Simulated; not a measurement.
# From LDA to G0W0: SnS2/SnS2 (1T bilayer), part 2 of 2

Aim: the quasiparticle gap of SnS2/SnS2 (1T bilayer), starting from LDA.

LDA, then G0W0 on it, plane waves, PAW. Known limits of the many-body steps: not at the basis limit; coarse mesh for a sheet; no spin-orbit coupling.

So far. Step 2 (Bands along the symmetry lines): The gap is indirect, with the least direct gap 0.23 eV higher. Step 3 (One-shot GW): The gap on the mesh goes from 1.31 eV to 2.41 eV, a correction of +1.10 eV. Between the two edge states, bare exchange in place of the xc potential would open the gap by 5.97 eV, and correlation takes back 4.87 eV.

## (3) One-shot GW (continued)

Level of this step: G0W0 on LDA, plane waves, PAW; PAW set soft_1.

Limits: finite bands, cutoff and mesh; coarse mesh for a sheet; no spin-orbit coupling. v1 is the top filled band, c1 the lowest empty one. The levels before and after the correction (eV, zero at the valence-band top of each column):

```tsv
	conduction bottom	valence top
Kohn-Sham	1.31	0.00
G0W0	2.41	0.00
```

```tsv
	level	occupation	energy (eV)
Kohn-Sham	(0 0.167 0) v2	2	-0.159
Kohn-Sham	(0 0.167 0) v1	2	0.000
Kohn-Sham	(0 0.167 0) c1	0	2.848
Kohn-Sham	(0 0.167 0) c2	0	2.958
Kohn-Sham	(0 -0.5 0) v2	2	-0.480
Kohn-Sham	(0 -0.5 0) v1	2	-0.230
Kohn-Sham	(0 -0.5 0) c1	0	1.312
Kohn-Sham	(0 -0.5 0) c2	0	1.585
G0W0	(0 0.167 0) v2	2	-0.172
G0W0	(0 0.167 0) v1	2	0.000
G0W0	(0 0.167 0) c1	0	4.077
G0W0	(0 0.167 0) c2	0	4.189
G0W0	(0 -0.5 0) v2	2	-0.527
G0W0	(0 -0.5 0) v1	2	-0.259
G0W0	(0 -0.5 0) c1	0	2.412
G0W0	(0 -0.5 0) c2	0	2.709
```

How the two edges are built up, in eV (the quasiparticle level is the starting level plus Σx plus Σc less Vxc):

```tsv
run	edge	start	Σx	Σc	Vxc	Z	QP
G0W0	valence top	-6.84	-18.35	1.82	-16.21	0.73	-7.15
G0W0	conduction bottom	-5.53	-10.75	-3.04	-14.58	0.77	-4.74
```

## (4) What spin-orbit coupling does to the gap

The many-body steps leave out spin-orbit coupling, so its effect is taken from a two-component run, with twice the bands.

This step: DFT, LDA with spin-orbit coupling, plane waves, PAW; PAW set soft_1.

Input file input.yaml:

```yaml
crystal:
  lattice:
    - [3.6265353099, 0.0, 0.0]
    - [-1.813267655, 3.1406717061, 0.0]
    - [0.0, 0.0, 40.5]
  atoms:
    - { symbol: Sn, position: [0.0, 0.0, 0.4294629998] }
    - { symbol: S, position: [0.3333333333, 0.6666666667, 0.4657280877] }
    - { symbol: S, position: [0.6666666667, 0.3333333333, 0.393378664] }
    - { symbol: Sn, position: [0.6666666667, 0.3333333333, 0.5704848011] }
    - { symbol: S, position: [0.3333333333, 0.6666666667, 0.606621336] }
    - { symbol: S, position: [0.0, 0.0, 0.5342433797] }
  periodic: [true, true, false]
kpoints:
  mp_grid: { grid: [6, 6, 1] }
  band_path:
    path:
      - [0.0, 0.0, 0.0]
      - [0.5, 0.0, 0.0]
      - [0.3333333333, 0.3333333333, 0.0]
      - [0.15, 0.0, 0.0]
    npoints: 1
hamiltonian:
  xc: lda
  pseudopotentials: { kind: paw_fr, paw: { folder: soft_1 }, xc_functional: pbe }
scf:
  occupations: { method: fixed }
  n_extra_bands: 12
magnetization:
  noncollinear: true
  spin_orbit: true
output:
  eigenvalues: true
  write_density: true
  write_potential: true
  elf: true
  volumetric_format: npy
```

The run is started by

```console
dft run input.yaml --threads 4 --pin off --max-ram 17510MiB --backend cpu --events-out ev --progress --plain --runs-dir out
```

Numbers of over 12 decimals in the logs are rounded to 6 here.

Output:

```text
[...]
non-collinear run that drives no moment, with spin-orbit: no starting moment large enough to seed its density (crystal.atoms[].spin), no starting occupations that ask for one, no magnetisation constraint and no magnetic field, so the semilocal B_xc is pinned to zero
Crystal: 6 atoms, lattice volume = 461.285 Å³
Basis set: ecut = 420 eV, 8871 PW (Γ)
Bands: 64, of which v1, the nominal top of the filled ones, is band 52 counted from 1 (51 counted from 0)
Symmetry: 6 space group operations + 6 with time reversal
[...]
k-points: 7 of 36 (time reversal used)
Projection manifold: j_resolved (fully-relativistic pseudo-atomic orbitals)
[...]
SCF iter   1: F=—  HF=-15244.689497 eV  |F-HF|=—  |Δ(HF+E_count)|=         —  Δρ=2.06e-2  dr2=2.97e0  dr2_m=0.00e0 (ungated)  ethr=3.10e-3  |M|=0.00e0 ∫|m|=0.00e0 μB  |m|>n=0.0e0 m-floor=0.0e0 τ_xc=0.0e0  β_m=0.30  ⟨swp⟩=7.6  Hψ=2586  notcnv=0  defer=55
[...]
spin=Noncollinear: Resta preconditioning applied to the charge; magnetization (m_x, m_y, m_z) channels mix plain (no charge-response kernel on spin).
SCF iter   2: F=—  HF=-15243.899361 eV  |F-HF|=—  |Δ(HF+E_count)|=   7.90e-1  Δρ=1.16e-2  dr2=6.53e-1  dr2_m=0.00e0 (ungated)  ethr=3.10e-3  |M|=0.00e0 ∫|m|=0.00e0 μB  |m|>n=0.0e0 m-floor=0.0e0 τ_xc=0.0e0  β_m=0.42  ⟨swp⟩=3.7  Hψ=820  notcnv=0  defer=56
[...]
SCF iter  11: F=-15243.699895 eV  HF=-15243.699895 eV  |F-HF|=4.56e-8  |Δ(HF+E_count)|=   2.25e-7  Δρ=3.26e-6  dr2=5.01e-8  dr2_m=0.00e0 (ungated)  ethr=1.92e-10  |M|=0.00e0 ∫|m|=0.00e0 μB  |m|>n=0.0e0 m-floor=0.0e0 τ_xc=0.0e0  ⟨swp⟩=26.9  Hψ=3989  notcnv=0
SCF 1 converged in 11 iterations: F = -15243.699895 eV  dr2 = 5.01e-8
[...]
SCF converged after 11 iterations
Magnetization: |M| = 0.0000 μB,  M = (+0.0000, +0.0000, +0.0000) μB
Absolute magnetization: 0.0000 μB (∫|m|)
  site 0: m = (+0.0000, +0.0000, +0.0000) μB, |m| = 0.0000 μB  (R = 1.05 Å)
  site 1: m = (+0.0000, +0.0000, +0.0000) μB, |m| = 0.0000 μB  (R = 1.05 Å)
  site 2: m = (+0.0000, +0.0000, +0.0000) μB, |m| = 0.0000 μB  (R = 1.05 Å)
  site 3: m = (+0.0000, +0.0000, +0.0000) μB, |m| = 0.0000 μB  (R = 1.05 Å)
  site 4: m = (+0.0000, +0.0000, +0.0000) μB, |m| = 0.0000 μB  (R = 1.05 Å)
  site 5: m = (+0.0000, +0.0000, +0.0000) μB, |m| = 0.0000 μB  (R = 1.05 Å)
Free energy (F): -15243.699895 eV
[...]
Internal energy: -15243.699895 eV  (E = F + TS)
E sigma→0 (E₀):  -15243.699895 eV
Fermi energy:    -6.833755 eV
[...]
--- Band table (eV; the first three rows and the last of 7) ---
  k-point 0: bands = [... 48 lower, -6.9707, -6.9707, -6.9231, -6.9231, -4.6819, -4.6819, -3.9574, -3.9574, ... 8 higher]
  k-point 1: bands = [... 48 lower, -6.9947, -6.9907, -6.8343, -6.8338, -3.9898, -3.9874, -3.8794, -3.8781, ... 8 higher]
  k-point 2: bands = [... 48 lower, -7.1592, -7.1534, -6.9700, -6.9691, -5.0154, -5.0133, -4.7635, -4.7600, ... 8 higher]
  k-point 6: bands = [... 48 lower, -7.6482, -7.6392, -7.2798, -7.2709, -4.2799, -4.2778, -4.2005, -4.1986, ... 8 higher]
```

The job ended after 43 s (4 threads of Arm Neoverse V1, shared host; peak memory 2.1 GiB).

This step gave:

| Property | Result |
| --- | --- |
| gap | 1.313 eV |
| valence top at | k = (0.150, 0.000, 0.000) |
| conduction bottom at | M |
| least direct gap | 1.545 eV |
| cell height | 40.5 Å |
| thickness between outer atoms | 8.636 Å |
| ionisation potential (top face) | 6.846 eV |
| electron affinity (top face) | 5.534 eV |

The gap is that of LDA.

With spin-orbit coupling the LDA gap goes from 1.311 eV to 1.313 eV, a change of +0.001 eV, read at the same corners and edge points and on the mesh. Added to the G0W0 gap, 2.411 eV (2.412 eV on the mesh, less 0.001 eV for edges off it), it gives 2.413 eV.

## (5) Summary of results

| Quantity | Value |
| --- | --- |
| LDA gap | 1.31 eV, indirect |
| G0W0 gap on the mesh | 2.41 eV, from k = (0.000, 0.167, 0.000) to k = (0.000, -0.500, 0.000) |
| with the spin-orbit change | 2.41 eV |
| GW settings | 6×6×1 mesh, 680 empty bands, screening to 75 eV, PAW set soft_1 files |
| known limits | not at the basis limit; coarse mesh for a sheet |

In words: G0W0 changes the gap by +1.10 eV, from 1.31 eV to 2.41 eV on the mesh: the valence edge shifts by −0.32 eV and the conduction edge by +0.78 eV on the run's own scale; in a sheet such absolute shifts are far from their band limit. Z is 0.73 and 0.77 at the edges, as usual for well-defined quasiparticles. The GW step took 20 min, about 113 times the 10 s of the LDA step. The run is at finite bands, cutoff and mesh; with a second rung (300 bands and 41 eV gave 2.40 eV, 706 bands and 75 eV 2.41 eV), a line in one over the bands estimates the limit at 2.43 eV on this mesh. The mesh in the plane is coarse for a sheet; gap and any exciton binding can still move on denser ones.

[Paths, hosts, dates, memory and timing lines, banners, echoed tables and standing remarks are left out of the program output.]

[Logs are printed without paths, hosts, clocks, repeated set-up lines and the standing remarks that a program may print on its own settings, such as how far it seeks lower states.]

[Runs of the session that timed out or met a known fault of the program may be left out.]

[Cells called generated may have been cut or substituted from an entry of the Crystallography Open Database or the Materials Project.]

[Hosts, paths, dates, database ids (printed as entryN), source tags and the programs' standing remarks are cut or masked in the printed files.]
